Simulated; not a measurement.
System: PbS (model cell, started as NiAs type), space group Fm-3m.

```cif
data_structure
_symmetry_space_group_name_H-M 'P 1'
_symmetry_Int_Tables_number 1
_cell_length_a 4.1740
_cell_length_b 4.1740
_cell_length_c 4.1740
_cell_angle_alpha 60.000
_cell_angle_beta 60.000
_cell_angle_gamma 60.000
_cell_volume 51.42
loop_
_atom_site_label
_atom_site_type_symbol
_atom_site_fract_x
_atom_site_fract_y
_atom_site_fract_z
_atom_site_occupancy
Pb1 Pb 0.50000 0.50000 0.50000 1
S2 S 0.00000 0.00000 0.00000 1
```

Computed with an electronic-structure code: DFT PBEsol, scalar-relativistic, plane waves, PAW. Settings: cutoff 420 eV, 10×10×10 k-mesh, Methfessel-Paxton occupations, smearing width 0.15 eV. Spin-orbit coupling is left out, which can matter for the heavy elements here. The starting cell was built on a prototype and not taken from a measurement, so the phase need not exist.

Patterns of degenerate modes are one choice out of their space.

Give the vibrational modes at Γ at this level of theory.

2 atoms give 6 modes, of which three are translations at zero and 3 are optical. In the optical mode the centre of mass rests, so S takes the share M(Pb)/(M(S) + M(Pb)) = 87 % of the kinetic energy. The highest mode in this list at Γ lies at 65.7 cm⁻¹.

The modes at Γ (shares of kinetic energy by element, %):

| mode | frequency (cm⁻¹) | symmetry | Pb % | S % |
| --- | --- | --- | --- | --- |
| 1 | 0.0 | acoustic | 87 | 13 |
| 2 | 0.0 | acoustic | 87 | 13 |
| 3 | 0.0 | acoustic | 87 | 13 |
| 4 | 65.7 | T1u | 13 | 87 |
| 5 | 65.7 | T1u | 13 | 87 |
| 6 | 65.7 | T1u | 13 | 87 |

Displacements in mode 5 (65.7 cm⁻¹), the largest set to 1:
```
Pb1  0.00  0.01 -0.15
S2   0.00 -0.03  1.00
```

Cost of the run (DFPT phonons, PBEsol, PbS, 2 atoms, k-mesh 10×10×10, cutoff 420 eV): 3.5 s of wall time on 4 threads of Intel Xeon 6975P-C (Granite Rapids), shared host.

[Logs are printed without paths, hosts, clocks, repeated set-up lines and the standing remarks that a program may print on its own settings, such as how far it seeks lower states.]

[Hosts, paths, dates, database ids (printed as entryN), source tags and the programs' standing remarks are cut or masked in the printed files.]
